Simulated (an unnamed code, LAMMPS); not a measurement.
# Relaxing glassy 67P2O5-33MgO (mol %) (80 atoms), part 3 of 3

Aim: bring glassy 67P2O5-33MgO (mol %) (80 atoms) to a nearby minimum of the energy and see what moves.

unnamed code; Kohn-Sham DFT, PBE, PAW (set soft_2), plane waves.

The cell: 20 P, 5 Mg and 55 O. The quench rate of 25 K/ps far exceeds what a furnace or splat quench reaches. The network of bonds at the start is that of the classical potential that made the cell. Only the Γ point is sampled, in a cell whose shortest periodic width is 10 Å.

So far, density (g/cm³): step 5 (distances and neighbours after relaxation) 2.44.

**6. Single point at the relaxed geometry**

The electronic structure is read at the final geometry, in a run of its own.

Input file input.yaml:

```yaml
crystal:
  lattice:
    - [10.3354, 0.0, 0.0]
    - [0.0, 10.3354, 0.0]
    - [0.0, 0.0, 10.3354]
  atoms:
    - { symbol: P, position: [0.76162, 0.30802, 0.45641] }
    - { symbol: P, position: [0.9635, 0.56429, 0.91919] }
    - { symbol: P, position: [0.74967, 0.26191, 0.74992] }
    - { symbol: P, position: [0.5083, 0.48037, 0.13583] }
    - { symbol: P, position: [0.18056, 0.29612, 0.39785] }
    - { symbol: P, position: [0.74784, 0.83748, 0.77323] }
    - { symbol: P, position: [0.11505, 0.69206, 0.24476] }
    - { symbol: P, position: [0.39278, 0.65579, 0.3487] }
    - { symbol: P, position: [0.94141, 0.04477, 0.76427] }
    - { symbol: P, position: [0.53654, 0.04617, 0.74723] }
    - { symbol: P, position: [0.10455, 0.03801, 0.52226] }
    - { symbol: P, position: [0.20314, 0.18678, 0.13157] }
    - { symbol: P, position: [0.66071, 0.80001, 0.37463] }
    - { symbol: P, position: [0.68511, 0.98286, 0.15632] }
    - { symbol: P, position: [0.79624, 0.48263, 0.13453] }
    - { symbol: P, position: [0.19347, 0.40374, 0.92297] }
    - { symbol: P, position: [0.37832, 0.97619, 0.51316] }
    - { symbol: P, position: [0.88035, 0.58825, 0.3958] }
    - { symbol: P, position: [0.38718, 0.60822, 0.90268] }
    - { symbol: P, position: [0.01302, 0.62951, 0.65161] }
    - { symbol: Mg, position: [0.50426, 0.19694, 0.31858] }
    - { symbol: Mg, position: [0.95349, 0.86798, 0.02071] }
    - { symbol: Mg, position: [0.87986, 0.17294, 0.20973] }
    - { symbol: Mg, position: [0.40492, 0.94623, 0.99606] }
    - { symbol: Mg, position: [0.30425, 0.47909, 0.61851] }
    - { symbol: O, position: [0.65019, 0.09667, 0.2428] }
    - { symbol: O, position: [0.75256, 0.67988, 0.39989] }
    - { symbol: O, position: [0.80279, 0.44795, 0.40289] }
    - { symbol: O, position: [0.87489, 0.57073, 0.22676] }
    - { symbol: O, position: [0.83296, 0.95854, 0.70367] }
    - { symbol: O, position: [0.01542, 0.6667, 0.37213] }
    - { symbol: O, position: [0.60698, 0.91721, 0.77587] }
    - { symbol: O, position: [0.38271, 0.83484, 0.52918] }
    - { symbol: O, position: [0.01325, 0.99611, 0.87884] }
    - { symbol: O, position: [0.23487, 0.30981, 0.0346] }
    - { symbol: O, position: [0.72826, 0.72478, 0.69041] }
    - { symbol: O, position: [0.43906, 0.07034, 0.85084] }
    - { symbol: O, position: [0.79367, 0.82974, 0.91074] }
    - { symbol: O, position: [0.49849, 0.34148, 0.16992] }
    - { symbol: O, position: [0.93596, 0.54619, 0.7733] }
    - { symbol: O, position: [0.04507, 0.928, 0.45746] }
    - { symbol: O, position: [0.13501, 0.55613, 0.62626] }
    - { symbol: O, position: [0.14045, 0.56951, 0.17826] }
    - { symbol: O, position: [0.65212, 0.53523, 0.15823] }
    - { symbol: O, position: [0.70904, 0.36198, 0.84022] }
    - { symbol: O, position: [0.87103, 0.17933, 0.8032] }
    - { symbol: O, position: [0.26062, 0.24448, 0.26518] }
    - { symbol: O, position: [0.24453, 0.02878, 0.58309] }
    - { symbol: O, position: [0.61702, 0.29765, 0.44118] }
    - { symbol: O, position: [0.84711, 0.20823, 0.39565] }
    - { symbol: O, position: [0.48809, 0.51683, 0.98928] }
    - { symbol: O, position: [0.39862, 0.04746, 0.38736] }
    - { symbol: O, position: [0.58061, 0.94642, 0.06179] }
    - { symbol: O, position: [0.04426, 0.43451, 0.95495] }
    - { symbol: O, position: [0.28762, 0.07619, 0.0893] }
    - { symbol: O, position: [0.10776, 0.16127, 0.43324] }
    - { symbol: O, position: [0.07028, 0.81619, 0.18246] }
    - { symbol: O, position: [0.40803, 0.57265, 0.76453] }
    - { symbol: O, position: [0.90535, 0.58092, 0.54883] }
    - { symbol: O, position: [0.39302, 0.56899, 0.46212] }
    - { symbol: O, position: [0.02844, 0.09335, 0.64926] }
    - { symbol: O, position: [0.5204, 0.74093, 0.32944] }
    - { symbol: O, position: [0.79548, 0.30946, 0.61133] }
    - { symbol: O, position: [0.83024, 0.53671, 0.99409] }
    - { symbol: O, position: [0.80924, 0.3404, 0.14104] }
    - { symbol: O, position: [0.64255, 0.15475, 0.72448] }
    - { symbol: O, position: [0.22347, 0.35628, 0.79141] }
    - { symbol: O, position: [0.26564, 0.73248, 0.31512] }
    - { symbol: O, position: [0.28765, 0.32306, 0.49357] }
    - { symbol: O, position: [0.71211, 0.84799, 0.23895] }
    - { symbol: O, position: [0.07838, 0.38952, 0.36505] }
    - { symbol: O, position: [0.8255, 0.00855, 0.10823] }
    - { symbol: O, position: [0.38826, 0.7456, 0.95012] }
    - { symbol: O, position: [0.41494, 0.57044, 0.21405] }
    - { symbol: O, position: [0.47762, 0.0525, 0.60947] }
    - { symbol: O, position: [0.05979, 0.1682, 0.13971] }
    - { symbol: O, position: [0.01572, 0.76766, 0.68423] }
    - { symbol: O, position: [0.65387, 0.89694, 0.47659] }
    - { symbol: O, position: [0.25478, 0.54094, 0.95437] }
    - { symbol: O, position: [0.0206, 0.68879, 0.95881] }
kpoints:
  mp_grid: { grid: [1, 1, 1] }
hamiltonian:
  xc: pbe
scf:
  occupations: { method: fixed }
output:
  forces: true
  stress: true
  populations: true
  dos:
    method: { smearing: { sigma: 0.1 } }
    de: 0.1
    projected: { site_lists: { Mg: [Mg], O: [O], P: [P] } }
  eigenvalues: true
  write_density: true
  write_potential: true
  volumetric_format: npy
```

Started as:

```bash
dft run input.yaml --threads 4 --pin off --max-ram 8192MiB --backend cpu --events-out ev --progress --plain --runs-dir out
```

Numbers of over 12 decimals in the logs are rounded to 6 here.

The program printed:

```text
[...]
Crystal: 80 atoms, lattice volume = 1104.033 Å³
Basis set: ecut = 420 eV, 21631 PW (Γ), exchange–correlation on 144×144×144 points (8 copies of the dense FFT grid, shifted against one another)
Bands: 320, of which v1, the nominal top of the filled ones, is band 240 counted from 1 (239 counted from 0)
Symmetry: 1 space group operations
[...]
k-points: 1
[...]
SCF iter   1: F=—  HF=-55972.745745 eV  |F-HF|=—  |Δ(HF+E_count)|=         —  Δρ=3.34e-3  dr2=1.47e-1  ethr=1.77e-3  ⟨swp⟩=6.0  Hψ=1261  notcnv=0  defer=78
[...]
SCF iter  10: F=-55972.731071 eV  HF=-55972.731071 eV  |F-HF|=1.26e-8  |Δ(HF+E_count)|=   4.12e-8  Δρ=1.73e-6  dr2=2.89e-8  ethr=2.08e-11  ⟨swp⟩=26.0  Hψ=3615  notcnv=0
SCF 1 converged in 10 iterations: F = -55972.731071 eV  dr2 = 2.89e-8
[...]
SCF converged after 10 iterations
Free energy (F): -55972.731071 eV
[...]
Internal energy: -55972.731071 eV  (E = F + TS)
E sigma→0 (E₀):  -55972.731071 eV
Fermi energy:    2.755226 eV
[...]
--- Forces (eV/Å), atoms counted from 1 ---
  atom   1  P     -0.01741250    -0.00908419    -0.00460110
  atom   2  P      0.01004852     0.00434747     0.00884289
  atom   3  P     -0.00932167    -0.01267052    -0.01084110
  atom   4  P      0.01826218     0.00113805    -0.01080375
  atom   5  P      0.01406031     0.00774214    -0.00170468
  atom   6  P     -0.00356885    -0.00305026    -0.01628351
  atom   7  P     -0.00348124    -0.00259239    -0.00817691
  atom   8  P     -0.00524039    -0.00804209     0.02020122
  atom   9  P      0.01570406     0.01215399    -0.00002043
  atom  10  P     -0.00043903     0.00938122    -0.00046070
  atom  11  P     -0.00891445     0.00326279     0.01872418
  atom  12  P      0.00769475     0.00321657     0.00545000
  atom  13  P     -0.00872913     0.00485346    -0.00824942
  atom  14  P     -0.02890597     0.02569939    -0.00141912
[...]
atom  79  O      0.00682687    -0.00359985     0.00011378
  atom  80  O     -0.00110718    -0.00176253    -0.00493722
  max |Σ_I F_I| component: 1.26e-4 eV/Å
--- Stress (GPa, compression-positive) ---
       -1.364142       0.078007       0.682702
        0.078010      -1.108557       0.563545
        0.682700       0.563543      -0.067323
  P = ⅓ Tr σ = -0.8467 GPa (-8.467 kbar)
--- Band table (eV) ---
[...]
--- Löwdin populations: 80 sites ---
  site symbol       q [e]
     0      P      2.8137
     1      P      2.8019
     2      P      2.8000
[...]
79      O      6.8400
  spilling = 0.016571 (of n_electrons = 480.000000)
```

The job ended after 16 s (4 threads of Arm Neoverse V2, shared host; peak memory 1.2 GiB).

Read from the output:

```yaml
free_energy: -55972.7311 eV
free_energy_per_atom: -699.6591 eV/atom
scf_cycles: 10
pressure: -0.8467 GPa
r_m_s_force_component: 0.00884 eV/Å
longest_force: 0.04185 eV/Å
fermi_energy: 2.755 eV
spacing_of_highest_filled_and_lowest_empty_level: 3.59 eV
spilling_of_the_projection: 0.01657
```

Löwdin charges by element and coordination (they lack the spilled electrons, 0.099 e an atom on average):

```csv
element,coordination,atoms,mean charge (e),spread,least,most
Mg,all,5,1.65,0.0086,1.64,1.67
Mg,4,3,1.65,0.0088,1.65,1.67
Mg,5,2,1.65,0.005,1.64,1.65
O,all,55,-0.799,0.0854,-0.985,-0.689
O,1,8,-0.777,0.0236,-0.81,-0.748
O,2,46,-0.798,0.0883,-0.961,-0.689
O,3,1,-0.985,0,-0.985,-0.985
P,all,20,2.18,0.0342,2.11,2.24
P,4,19,2.18,0.0351,2.11,2.24
P,5,1,2.18,0,2.18,2.18
```

States in the cell by windows of 1 eV, zero at the Fermi level; the larger projections on atomic orbitals stand beside the total:

```
from (eV)  to (eV)  total   O p  P p  O s
      -10       -9   12.2   8.1  2.7  0.7
       -9       -8   12.0   8.3  2.9  0.4
       -8       -7    4.8   3.3  0.6  0.5
       -7       -6   22.6  16.0  2.3  2.9
       -6       -5   36.0  27.6  3.5  3.4
       -5       -4   44.7  38.0  2.8  2.4
       -4       -3   41.5  37.1  1.7  1.5
       -3       -2   53.8  49.5  1.9  1.0
       -2       -1   52.4  49.4  1.4  0.4
       -1        0   23.5  22.3  0.6  0.1
        0        1    0.9   0.8  0.0  0.0
        1        3    0.0   0.0  0.0  0.0
        3        4    2.0   0.3  0.2  0.4
        4        5    4.0   0.6  0.8  0.6
```

With fixed occupations the program's Fermi level is the highest filled level; weight inside the gap is the broadening of levels at its edges.

Between -26 and -10 eV lie 136 more states.

The stored curve holds about 440 of the 480 electrons; the rest, give or take the few that broadening carries across the Fermi level, lie in deeper levels below its range.

The levels nearest the highest filled one (over half full), pooled over k-points and spins:

| level less the highest filled one (eV) | occupation |
| --- | --- |
| -0.455 | 2 |
| -0.416 | 2 |
| -0.310 | 2 |
| -0.188 | 2 |
| -0.128 | 2 |
| 0 | 2 |
| 3.59 | 0 |
| 4.49 | 0 |
| 4.87 | 0 |
| 5.32 | 0 |
| 5.58 | 0 |
| 5.69 | 0 |

Mean Löwdin charges: Mg +1.65, O -0.80, P +2.18 e (they miss 1.7 % of the electrons, so they add up to more than the cell's charge).

The surroundings of O36, which has 1 bonded neighbour where the commonest count for O is 2, nearest first, numbered as they follow in the input and with coordinates relative to it.

| atom | x | y | z | distance (Å) | bonds | Löwdin charge (e) |
| --- | --- | --- | --- | --- | --- | --- |
| O36 | 0.00 | 0.00 | 0.00 | 0.00 | 1 | -0.76 |
| P6 | 0.20 | 1.16 | 0.86 | 1.46 | 4 | 2.13 |
| O32 | -1.25 | 1.99 | 0.88 | 2.51 | 2 | -0.73 |
| O38 | 0.68 | 1.08 | 2.28 | 2.61 | 2 | -0.92 |
| O30 | 1.08 | 2.42 | 0.14 | 2.65 | 2 | -0.72 |
| O59 | 1.83 | -1.49 | -1.46 | 2.78 | 2 | -0.70 |
| O78 | -0.77 | 1.78 | -2.21 | 2.94 | 1 | -0.75 |
| O40 | 2.15 | -1.85 | 0.86 | 2.96 | 2 | -0.71 |
| O77 | 2.97 | 0.44 | -0.06 | 3.00 | 1 | -0.80 |
| O27 | 0.25 | -0.46 | -3.00 | 3.05 | 2 | -0.73 |
| P20 | 2.94 | -0.98 | -0.40 | 3.13 | 4 | 2.14 |
| P13 | -0.70 | 0.78 | -3.26 | 3.43 | 4 | 2.19 |
| P18 | 1.57 | -1.41 | -3.04 | 3.71 | 5 | 2.18 |
| O58 | -3.31 | -1.57 | 0.77 | 3.74 | 2 | -0.87 |
| P2 | 2.43 | -1.66 | 2.36 | 3.78 | 4 | 2.20 |
| O64 | 1.05 | -1.94 | 3.14 | 3.84 | 2 | -0.69 |
| P10 | -1.98 | 3.32 | 0.59 | 3.91 | 4 | 2.24 |

The column of bonds counts only the pairs O-P within 2.11 Å, O-Mg within 2.43 Å; other neighbours, such as metal atoms beside each other in a compound, aren't counted, and periodic images can show an atom twice.

**7. What came out**

```yaml
energy_change_in_the_relaxation: -142.6 meV/atom
r_m_s_displacement: 0.7632 Å
largest_displacement: 1.47 Å
free_energy_per_atom: -699.6591 eV/atom
pressure: -0.8467 GPa
r_m_s_force_component: 0.00884 eV/Å
spacing_of_highest_filled_and_lowest_empty_level: 3.59 eV
wall_time_of_the_3_dft_runs: 3 min
```

**Reading.** Relaxation lowers the energy by 143 meV/atom and moves atoms by 0.76 Å r.m.s.; the r.m.s. force component goes from 1.3 to 0.0088 eV/Å. By the final cutoffs 6 of 104 bonded pairs parted and 5 joined. From the first step to the last the energy fell by 11.406 eV, and the largest move was 1.47 Å (O38). The O-Mg bonds change most in mean length: from 2.068 Å (spread 0.105) to 2.062 Å (spread 0.088), and their number from 20 to 22. With the cutoffs above, 60 % of Mg atoms have 4, 84 % of O atoms have 2 and 95 % of P atoms have 4 bonded neighbours. 47 % of the oxygens bridge two formers (P) and 53 % are non-bridging. Between filled and empty levels lie 3.59 eV (at Γ alone); a semilocal functional tends to put such gaps too low. In a disordered cell it changes from sample to sample, and tail or defect levels can set it.

Caveats: The starting topology of bonds comes from the classical model; in DFT 6 of its 104 bonded pairs passed out of the cutoffs and 5 came within them.

[Logs are printed without paths, hosts, clocks, repeated set-up lines and the standing remarks that a program may print on its own settings, such as how far it seeks lower states.]

[Hosts, paths, dates, database ids (printed as entryN), source tags and the programs' standing remarks are cut or masked in the printed files.]
